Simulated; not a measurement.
# hBN bilayer (AA') in a perpendicular field, part 3 of 3

Aim: how the hBN bilayer (AA') screens a field along its normal, and what the field does to its bands. A positive field points along +c.

Plane-wave DFT, PBE-D3(BJ), built-in PAW.

So far, gap along the path (eV): step 3 (atoms held, field 0, start network) 4.48; step 6 (field 0.1 V/Å) 4.44; step 7 (field -0.1 V/Å) 4.44; step 8 (field 0.2 V/Å) 4.36; step 9 (field -0.2 V/Å) 4.36.

## (10) Atoms held, field 0.3 V/Å

input.yaml

```yaml
crystal:
  lattice:
    - [2.5078642818, 0.0, 0.0]
    - [-1.2539321409, 2.1718741773, 0.0]
    - [0.0, 0.0, 21.3479591703]
  atoms:
    - { symbol: "N", position: [0.6666666667, 0.3333333333, 0.4215859665] }
    - { symbol: B, position: [0.3333333333, 0.6666666667, 0.421655346] }
    - { symbol: "N", position: [0.3333333333, 0.6666666667, 0.5784140335] }
    - { symbol: B, position: [0.6666666667, 0.3333333333, 0.578344654] }
kpoints:
  mp_grid: { grid: [24, 24, 1] }
  band_path:
    path: [[0, 0, 0], [0.5, 0, 0], [0.33333333, 0.33333333, 0], [0, 0, 0]]
    npoints: 16
hamiltonian:
  xc: pbe
  dispersion: d3bj
scf:
  occupations: { method: fermi_dirac, width: 0.02585 }
  convergence: { dr2_threshold: 1.0e-10 }
efield:
  axis: 3
  dipole_correction: true
  ramp_position: 0.9282
  ramp_width: 0.1436
  amplitude: 0.3
output:
  write_potential: true
  write_density: true
  volumetric_format: npy
```

Command:

```bash
dft run input.yaml --threads 2 --pin off --max-ram 4096MiB --backend cpu --events-out ev --progress --plain --runs-dir out
```

Numbers of over 12 decimals in the logs are rounded to 6 here.

The program printed:

```text
[...]
Crystal: 4 atoms, lattice volume = 116.277 Å³
Basis set: ecut = 420 eV, 2285 PW (Γ)
Bands: 12, of which v1, the nominal top of the filled ones, is band 8 counted from 1 (7 counted from 0)
Symmetry: 6 space group operations
k-points: 61 of 576 (time reversal used)
[...]
--- Band table (eV; the first three rows and the last of 61) ---
  k-point 0: bands = [... 4 lower, -4.0815, -4.0815, -3.7013, -3.7013, 1.6642, 2.4777, 3.1395, 4.3476]
  k-point 1: bands = [... 4 lower, -4.2261, -4.1484, -3.8459, -3.7682, 1.7203, 2.5349, 3.1953, 4.4025]
  k-point 2: bands = [... 4 lower, -4.6393, -4.3387, -4.2593, -3.9583, 1.8872, 2.7043, 3.3601, 4.5649]
  k-point 60: bands = [... 4 lower, -9.9006, -9.5205, -2.7674, -2.3903, 1.9575, 2.3379, 8.8674, 10.5911]
[key lines of the parts left out:]
SCF converged after 12 iterations
Free energy (F): -1085.262365 eV
Fermi energy:    -0.354816 eV
Dipole field:    D = 0.058497 V/Å  (p = 0.037589 e·Å, saw-weighted, corrected)
```

It took 18 s on 2 threads of Arm Neoverse N1, shared host; peak memory 0.4 GiB.

The dipole is 0.0376 e·Å, and the gap 4.054 eV.

## (11) Atoms held, field -0.3 V/Å

input.yaml: that of step 10 with these lines changed.

```diff
@@ -26,3 +26,3 @@
   ramp_width: 0.1436
-  amplitude: 0.3
+  amplitude: -0.3
 output:
```

The program printed:

```text
[...]
Crystal: 4 atoms, lattice volume = 116.277 Å³
Basis set: ecut = 420 eV, 2285 PW (Γ)
Bands: 12, of which v1, the nominal top of the filled ones, is band 8 counted from 1 (7 counted from 0)
Symmetry: 6 space group operations
k-points: 61 of 576 (time reversal used)
[...]
--- Band table (eV; the first three rows and the last of 61) ---
  k-point 0: bands = [... 4 lower, -4.0815, -4.0815, -3.7013, -3.7013, 1.6642, 2.4777, 3.1395, 4.3476]
  k-point 1: bands = [... 4 lower, -4.2261, -4.1484, -3.8459, -3.7682, 1.7203, 2.5349, 3.1953, 4.4025]
  k-point 2: bands = [... 4 lower, -4.6393, -4.3387, -4.2593, -3.9583, 1.8872, 2.7043, 3.3601, 4.5649]
  k-point 60: bands = [... 4 lower, -9.9006, -9.5205, -2.7674, -2.3903, 1.9575, 2.3379, 8.8674, 10.5911]
[key lines of the parts left out:]
SCF converged after 12 iterations
Free energy (F): -1085.262365 eV
Fermi energy:    -0.354816 eV
Dipole field:    D = -0.058497 V/Å  (p = -0.037589 e·Å, saw-weighted, corrected)
```

Run time: 18 s. Hardware: 2 threads; peak memory 0.4 GiB; 35 s of CPU time.

The dipole is -0.0376 e·Å, and the gap 4.054 eV.

## (12) Atoms held, field 0.4 V/Å

input.yaml: that of step 11 with these lines changed.

```diff
@@ -24,5 +24,5 @@
   dipole_correction: true
-  ramp_position: 0.9282
-  ramp_width: 0.1436
-  amplitude: -0.3
+  ramp_position: 0.8847
+  ramp_width: 0.2306
+  amplitude: 0.4
 output:
```

The program printed:

```text
[...]
Crystal: 4 atoms, lattice volume = 116.277 Å³
Basis set: ecut = 420 eV, 2285 PW (Γ)
Bands: 12, of which v1, the nominal top of the filled ones, is band 8 counted from 1 (7 counted from 0)
Symmetry: 6 space group operations
k-points: 61 of 576 (time reversal used)
[...]
--- Band table (eV; the first three rows and the last of 61) ---
  k-point 0: bands = [... 4 lower, -4.1466, -4.1466, -3.6402, -3.6402, 1.3943, 2.3705, 3.2579, 4.2901]
  k-point 1: bands = [... 4 lower, -4.2911, -4.2135, -3.7847, -3.7070, 1.4501, 2.4275, 3.3145, 4.3447]
  k-point 2: bands = [... 4 lower, -4.7043, -4.4037, -4.1981, -3.8972, 1.6166, 2.5965, 3.4810, 4.5069]
  k-point 60: bands = [... 4 lower, -9.9657, -9.4592, -2.8321, -2.3297, 1.8924, 2.3993, 8.8468, 10.5049]
[key lines of the parts left out:]
SCF converged after 12 iterations
Free energy (F): -1085.266751 eV
Fermi energy:    -0.460392 eV
Dipole field:    D = 0.078023 V/Å  (p = 0.050137 e·Å, saw-weighted, corrected)
```

Wall time 18 s (2 threads); peak memory 0.4 GiB.

The dipole is 0.0501 e·Å, and the gap 3.724 eV.

## (13) Single point, field -0.4 V/Å

input.yaml: that of step 12 with these lines changed.

```diff
@@ -26,3 +26,3 @@
   ramp_width: 0.2306
-  amplitude: 0.4
+  amplitude: -0.4
 output:
```

The program printed:

```text
[...]
Crystal: 4 atoms, lattice volume = 116.277 Å³
Basis set: ecut = 420 eV, 2285 PW (Γ)
Bands: 12, of which v1, the nominal top of the filled ones, is band 8 counted from 1 (7 counted from 0)
Symmetry: 6 space group operations
k-points: 61 of 576 (time reversal used)
[...]
--- Band table (eV; the first three rows and the last of 61) ---
  k-point 0: bands = [... 4 lower, -4.1466, -4.1466, -3.6402, -3.6402, 1.3943, 2.3705, 3.2579, 4.2901]
  k-point 1: bands = [... 4 lower, -4.2911, -4.2135, -3.7847, -3.7070, 1.4501, 2.4275, 3.3145, 4.3447]
  k-point 2: bands = [... 4 lower, -4.7043, -4.4037, -4.1981, -3.8972, 1.6166, 2.5965, 3.4810, 4.5069]
  k-point 60: bands = [... 4 lower, -9.9657, -9.4592, -2.8321, -2.3297, 1.8924, 2.3993, 8.8468, 10.5049]
[key lines of the parts left out:]
SCF converged after 12 iterations
Free energy (F): -1085.266751 eV
Fermi energy:    -0.460393 eV
Dipole field:    D = -0.078023 V/Å  (p = -0.050137 e·Å, saw-weighted, corrected)
```

Wall time 18 s (2 threads); peak memory 0.4 GiB.

The dipole is -0.0501 e·Å, and the gap 3.724 eV.

## (14) Response, atoms held

This step: plane-wave DFT, PBE-D3(BJ), built-in PAW; response to a field along the normal, atoms held.

The dipoles give the slope, and the difference of two potentials shows where the field is screened.

Numbers from this step:

```yaml
equivalent_conductor_thickness_p_eps_0ae: 4.161 Å
distance_between_the_outer_atoms: 3.348 Å
```

Table of dipole of the cell by applied field:

| applied field (V/Å) | dipole of the cell (e·Å) |
| --- | --- |
| -0.400 | -0.0501 |
| -0.300 | -0.0376 |
| -0.200 | -0.0251 |
| -0.100 | -0.0125 |
| -0.050 | -0.00626 |
| 0.000 | -3.4e-7 |
| 0.050 | 0.00626 |
| 0.100 | 0.0125 |
| 0.200 | 0.0251 |
| 0.300 | 0.0376 |
| 0.400 | 0.0501 |

Local field over the applied field, running mean. From the potentials at -0.05 and 0.05 V/Å; running mean over 2.8 Å. The local field over applied field by z:

| z (Å) | local field over applied field |
| --- | --- |
| 4.5 | 1.000 |
| 5.0 | 0.998 |
| 5.5 | 0.993 |
| 6.0 | 0.975 |
| 6.5 | 0.924 |
| 7.0 | 0.813 |
| 7.5 | 0.660 |
| 8.0 | 0.507 |
| 8.5 | 0.381 |
| 9.0 | 0.328 |
| 9.5 | 0.345 |
| 10.0 | 0.402 |
| 10.5 | 0.428 |
| 11.0 | 0.426 |
| 11.5 | 0.385 |
| 12.0 | 0.333 |
| 12.5 | 0.336 |
| 13.0 | 0.412 |
| 13.5 | 0.553 |
| 14.0 | 0.708 |
| 14.5 | 0.854 |
| 15.0 | 0.945 |
| 15.5 | 0.982 |
| 16.0 | 0.995 |
| 16.5 | 0.999 |
| 17.0 | 1.000 |

The induced electron density oscillates, so the rows of the table below give means over windows of 0.5 Å about each position, cut where the curve ends. Its maxima inside the range that stand out by 2 % of the span (Å: e/Å³ per V/Å): 8.15: 0.00434, 9.19: 6.9e-4, 11.56: 0.00392, 12.45: 6.3e-4. Its minima: 8.89: -6.3e-4, 9.78: -0.00392, 12.16: -6.9e-4, 13.19: -0.00434.

Electrons, planar mean, per unit field. The induced electron density by z; means over each step:

| z (Å) | induced electron density (e/Å³ per V/Å) |
| --- | --- |
| 4.5 | 1.2e-6 |
| 5.0 | 5.2e-6 |
| 5.5 | 2.1e-5 |
| 6.0 | 8.3e-5 |
| 6.5 | 2.9e-4 |
| 7.0 | 9.0e-4 |
| 7.5 | 0.00238 |
| 8.0 | 0.00402 |
| 8.5 | 0.00206 |
| 9.0 | -3.4e-5 |
| 9.5 | -0.00192 |
| 10.0 | -0.00348 |
| 10.5 | -0.00103 |
| 11.0 | 0.00192 |
| 11.5 | 0.00362 |
| 12.0 | 7.8e-4 |
| 12.5 | 4.4e-5 |
| 13.0 | -0.00323 |
| 13.5 | -0.00368 |
| 14.0 | -0.00183 |
| 14.5 | -6.5e-4 |
| 15.0 | -2.0e-4 |
| 15.5 | -5.5e-5 |
| 16.0 | -1.4e-5 |
| 16.5 | -3.4e-6 |
| 17.0 | -7.5e-7 |

The smaller of the gaps on the path and on the k-mesh, counted as 0 under 0.03 eV; in a wide-gap layer a fall can come from a state in the tilted vacuum. The gap by applied field:

| applied field (V/Å) | gap (eV) |
| --- | --- |
| -0.400 | 3.72 |
| -0.300 | 4.05 |
| -0.200 | 4.36 |
| -0.100 | 4.44 |
| -0.050 | 4.47 |
| 0.000 | 4.48 |
| 0.050 | 4.47 |
| 0.100 | 4.44 |
| 0.200 | 4.36 |
| 0.300 | 4.05 |
| 0.400 | 3.72 |

By hand: between -0.05 and 0.05 V/Å the dipole changes by 0.01252 e·Å, a slope of 0.1252 e·Å²/V. A perfect conductor of thickness t has p = ε₀AEt, so t = 180.95 × 0.1252 / 5.447 = 4.16 Å (e/ε₀ = 180.95 V·Å, A in Å²).

The induced dipole is that of a conductor 4.16 Å thick.

## (15) What came out

```
gap without field                          : 4.48 eV
ionisation energy, upper face              : 5.84 eV
electron affinity, upper face              : 1.36 eV
equivalent conductor thickness, atoms held : 4.16 Å
```

In words: The induced dipole equals that of a perfect conductor 4.16 Å thick, while the outer atoms lie 3.35 Å apart; an out-of-plane ε follows only once a thickness t is chosen, by 1 − 1/ε = 4.16 Å / t. The gap goes from 4.48 eV to 3.72 eV at -0.4 V/Å. In a field the lowest empty level of a wide-gap layer can be a state in the vacuum, whose place depends on the cell. With the field reversed the gap is 3.72 eV at 0.4 V/Å. Semilocal functionals give gaps that are too small, and excitons are not included.

[Logs are printed without paths, hosts, clocks, repeated set-up lines and the standing remarks that a program may print on its own settings, such as how far it seeks lower states.]

[Hosts, paths, dates, database ids (printed as entryN), source tags and the programs' standing remarks are cut or masked in the printed files.]

[Maps of the electrostatic potential energy from the program leave out the sawtooth potential of an applied field or a dipole correction, so their vacuum need not be flat; planar profiles and work functions include it.]
